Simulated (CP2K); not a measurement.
# Inner-shell spectrum of 2-aminooxazole, part 3 of 3

Where do the core excitations of 2-aminooxazole lie (C K edge), and which settings decide that?

CP2K 2026.2; core excitations of 2-aminooxazole by linear-response TDDFT with core-valence separation.

So far. Step 5 (Another functional, C K edge): Against PBEh(45%) in aug-cc-pVDZ, the leading lines move by -5.14 eV (C2, to 279.23), -5.47 eV (C4, to 276.95) and -5.53 eV (C5, to 277.45); the strength of C2's goes from 0.0714 to 0.0561. The next line of C2 over the strength cut lies 2.10 eV higher, against 3.98. Step 6 (GW2X on another functional, C K edge): Against PBEh(45%) in aug-cc-pVDZ, the leading lines move by +7.74 eV (C2, to 292.11), +7.65 eV (C4, to 290.07) and +7.51 eV (C5, to 290.49).

## Step 7: Another basis, C K edge

Level of this step: core excitations by linear-response TDDFT with core-valence separation, all-electron GAPW, PBEh(45%) (CP2K).

Changed: basis from aug-cc-pVDZ to aug-pc-1.

The input, run.inp:

```
&GLOBAL
  PROJECT mol
  RUN_TYPE ENERGY
  PRINT_LEVEL LOW
  PREFERRED_DIAG_LIBRARY SCALAPACK
&END GLOBAL
&FORCE_EVAL
  &DFT
    BASIS_SET_FILE_NAME EMSL_BASIS_SETS
    POTENTIAL_FILE_NAME POTENTIAL
    AUTO_BASIS RI_XAS MEDIUM
    CHARGE 0
    &MGRID
      CUTOFF 300
      REL_CUTOFF 50
      NGRIDS 5
    &END MGRID
    &QS
      METHOD GAPW
    &END QS
    &POISSON
      PERIODIC NONE
      PSOLVER WAVELET
    &END POISSON
    &SCF
      SCF_GUESS ATOMIC
      EPS_SCF 1.0E-07
      MAX_SCF 60
    &END SCF
    &XC
      &XC_FUNCTIONAL
        &HYB_GGA_XC_PBEH
          _BETA 0.45
        &END HYB_GGA_XC_PBEH
      &END XC_FUNCTIONAL
      &HF
        FRACTION 0.45
        &MEMORY
          MAX_MEMORY 4800
        &END MEMORY
      &END HF
    &END XC
    &XAS_TDP
      &DONOR_STATES
        DEFINE_EXCITED BY_INDEX
        ATOM_LIST 2 4 5
        STATE_TYPES 1s 1s 1s
        N_SEARCH 6
        LOCALIZE
      &END DONOR_STATES
      TAMM_DANCOFF T
      N_EXCITED 30
      GRID C 150 200
      &KERNEL
        RI_REGION 3
        &XC_FUNCTIONAL
          &HYB_GGA_XC_PBEH
            _BETA 0.45
          &END HYB_GGA_XC_PBEH
        &END XC_FUNCTIONAL
        &EXACT_EXCHANGE
          FRACTION 0.45
        &END EXACT_EXCHANGE
      &END KERNEL
    &END XAS_TDP
    &LOCALIZE
    &END LOCALIZE
  &END DFT
  &SUBSYS
    &CELL
      ABC 13 13 13
      PERIODIC NONE
    &END CELL
    &TOPOLOGY
      &CENTER_COORDINATES
      &END CENTER_COORDINATES
    &END TOPOLOGY
    &COORD
      N     1.964821    0.097507   -0.309652
      C     0.613027   -0.056967   -0.117556
      N    -0.098815   -1.148135   -0.218233
      C    -1.409612   -0.706132   -0.015451
      C    -1.423005    0.632119    0.206131
      O    -0.100801    1.082698    0.139546
      H     2.389200    0.882408    0.174356
      H     2.484502   -0.770846   -0.230239
      H    -2.246647   -1.395281   -0.044884
      H    -2.172669    1.382630    0.415983
    &END COORD
    &KIND N
      BASIS_SET aug-pc-1
      POTENTIAL ALL
    &END KIND
    &KIND C
      BASIS_SET aug-pc-1
      POTENTIAL ALL
    &END KIND
    &KIND O
      BASIS_SET aug-pc-1
      POTENTIAL ALL
    &END KIND
    &KIND H
      BASIS_SET aug-pc-1
      POTENTIAL ALL
    &END KIND
  &END SUBSYS
&END FORCE_EVAL
```

Command:

```console
OMP_NUM_THREADS=2 cp2k.psmp -i run.inp -o run.out
```

Numbers of over 12 decimals in the logs are rounded to 6 here.

The log of the run:

```text
 [... SCF ...]
 Total energy:                                              -301.068971
 [...]
  # Start of calculations for donor state of type 1s for atom   4 of kind C
    The following localized MO(s) have been associated with the donor state(s)
    based on the overlap with the components of a minimal STO basis:
                                             Spin   MO index     overlap(sum)
                                                1          6          0.99250
[...]
Mulliken population analysis retricted to the associated MO(s) yields:
                                                  Spin  MO index     charge
                                                     1         4      0.996
    Calculations done:
    First singlet XAS excitation energy (eV):                284.156199
  !===========================================================================!
  !     End of TDDFPT driven X-rays absorption spectroscopy calculations      !
  !===========================================================================!
 ENERGY| Total FORCE_EVAL ( QS ) energy [hartree]           -301.068971
```

It took 79 s on 2 threads of Arm Neoverse V1, shared host; peak memory 1.8 GiB.

Against PBEh(45%) in aug-cc-pVDZ, the leading lines move by -0.21 eV (C2, to 284.16), -0.28 eV (C4, to 282.14) and -0.28 eV (C5, to 282.70); the strength of C2's goes from 0.0714 to 0.0755.

```csv
atom,energy (eV),states,"strength, one atom"
C2 (bonded to 2 N and O),284.16,1,0.0755
,288.14,1,0.0052
,288.19,1,0.0120
,288.30,1,0.0019
"C4 (bonded to C, N and H)",282.14,1,0.0564
,284.71,1,0.0096
,285.12,1,0.0023
,285.30,1,0.0036
"C5 (bonded to C, O and H)",282.70,1,0.0532
,285.05,1,0.0233
,285.46,1,0.0112
,286.20,1,0.0087
```

## Step 8: Full TDDFT, C K edge

Changed: the Tamm–Dancoff approximation dropped. The orbitals of the earlier run with this functional and basis are copied in, so most of the SCF is skipped.

The input, run.inp:

```
&GLOBAL
  PROJECT mol
  RUN_TYPE ENERGY
  PRINT_LEVEL LOW
  PREFERRED_DIAG_LIBRARY SCALAPACK
&END GLOBAL
&FORCE_EVAL
  &DFT
    BASIS_SET_FILE_NAME EMSL_BASIS_SETS
    POTENTIAL_FILE_NAME POTENTIAL
    AUTO_BASIS RI_XAS MEDIUM
    CHARGE 0
    &MGRID
      CUTOFF 300
      REL_CUTOFF 50
      NGRIDS 5
    &END MGRID
    &QS
      METHOD GAPW
    &END QS
    &POISSON
      PERIODIC NONE
      PSOLVER WAVELET
    &END POISSON
    &SCF
      SCF_GUESS RESTART
      EPS_SCF 1.0E-07
      MAX_SCF 60
    &END SCF
    &XC
      &XC_FUNCTIONAL
        &HYB_GGA_XC_PBEH
          _BETA 0.45
        &END HYB_GGA_XC_PBEH
      &END XC_FUNCTIONAL
      &HF
        FRACTION 0.45
        &MEMORY
          MAX_MEMORY 4800
        &END MEMORY
      &END HF
    &END XC
    &XAS_TDP
      &DONOR_STATES
        DEFINE_EXCITED BY_INDEX
        ATOM_LIST 2 4 5
        STATE_TYPES 1s 1s 1s
        N_SEARCH 6
        LOCALIZE
      &END DONOR_STATES
      TAMM_DANCOFF F
      N_EXCITED 30
      GRID C 150 200
      &KERNEL
        RI_REGION 3
        &XC_FUNCTIONAL
          &HYB_GGA_XC_PBEH
            _BETA 0.45
          &END HYB_GGA_XC_PBEH
        &END XC_FUNCTIONAL
        &EXACT_EXCHANGE
          FRACTION 0.45
        &END EXACT_EXCHANGE
      &END KERNEL
    &END XAS_TDP
    &LOCALIZE
    &END LOCALIZE
  &END DFT
  &SUBSYS
    &CELL
      ABC 13 13 13
      PERIODIC NONE
    &END CELL
    &TOPOLOGY
      &CENTER_COORDINATES
      &END CENTER_COORDINATES
    &END TOPOLOGY
    &COORD
      N     1.964821    0.097507   -0.309652
      C     0.613027   -0.056967   -0.117556
      N    -0.098815   -1.148135   -0.218233
      C    -1.409612   -0.706132   -0.015451
      C    -1.423005    0.632119    0.206131
      O    -0.100801    1.082698    0.139546
      H     2.389200    0.882408    0.174356
      H     2.484502   -0.770846   -0.230239
      H    -2.246647   -1.395281   -0.044884
      H    -2.172669    1.382630    0.415983
    &END COORD
    &KIND N
      BASIS_SET aug-cc-pVDZ
      POTENTIAL ALL
    &END KIND
    &KIND C
      BASIS_SET aug-cc-pVDZ
      POTENTIAL ALL
    &END KIND
    &KIND O
      BASIS_SET aug-cc-pVDZ
      POTENTIAL ALL
    &END KIND
    &KIND H
      BASIS_SET aug-cc-pVDZ
      POTENTIAL ALL
    &END KIND
  &END SUBSYS
&END FORCE_EVAL
```

The log of the run:

```text
 [... SCF ...]
 Total energy:                                              -301.157708
 [...]
  # Start of calculations for donor state of type 1s for atom   4 of kind C
    The following localized MO(s) have been associated with the donor state(s)
    based on the overlap with the components of a minimal STO basis:
                                             Spin   MO index     overlap(sum)
                                                1          6          0.98981
[...]
Mulliken population analysis retricted to the associated MO(s) yields:
                                                  Spin  MO index     charge
                                                     1         4      1.004
    Calculations done:
    First singlet XAS excitation energy (eV):                284.363125
  !===========================================================================!
  !     End of TDDFPT driven X-rays absorption spectroscopy calculations      !
  !===========================================================================!
 ENERGY| Total FORCE_EVAL ( QS ) energy [hartree]           -301.157708
```

It took 28 s on 2 threads; peak memory 1.7 GiB; 49 s of CPU time.

Against PBEh(45%) in aug-cc-pVDZ, the leading lines move by -0.01 eV (C2, to 284.36), 0.00 eV (C4, to 282.42) and 0.00 eV (C5, to 282.98).

## Step 9: The C K edge level by level

```csv
level,exact exchange (%),C2 (eV),C4 (eV),C5 (eV)
PBE0,25,279.23,276.95,277.45
PBEh(45%),45,284.37,282.42,282.98
PBE0 + GW2X,25,292.11,290.07,290.49
PBEh(45%) + GW2X,45,290.15,288.35,288.84
```

Leading lines.

## Step 10: Results

```yaml
c_1s_ionisation_energy_pbeh_45_gw2x: C2 295.21, C4 292.61 and C5 293.18 eV
c_k_edge_leading_lines_pbeh_45_gw2x: C2 290.15 eV, C4 288.35 eV and C5 288.84 eV
```

**Reading.** With GW2X the ionisation energy of C2 follows the functional less (294.74 and 295.21 eV) than the term value does (2.63 and 5.06 eV). At the C K edge the leading line of C2 moves from 279.2 eV (PBE0) to 284.4 eV (PBEh(45%)); with GW2X it lies at 292.1 eV (PBE0) and 290.1 eV (PBEh(45%)). At PBEh(45%) + GW2X the leading lines run from C4 (bonded to C, N and H) to C2 (bonded to 2 N and O) over 1.80 eV. Lines are vertical, at one geometry, with no vibrational structure. GW2X ionisation energies and lines can be off by 1 to 2 eV either way, and a good line position may hide errors that cancel. These values hold no scalar relativity, about 0.1 eV for C 1s. Rydberg lines, and the discretised continuum above threshold, depend on the basis and the box.

[Banner, clock and machine lines of the logs are left out without a mark of their own.]

[Logs are printed without paths, hosts, clocks, repeated set-up lines and the standing remarks that a program may print on its own settings, such as how far it seeks lower states.]

[Hosts, paths, dates, database ids (printed as entryN), source tags and the programs' standing remarks are cut or masked in the printed files.]
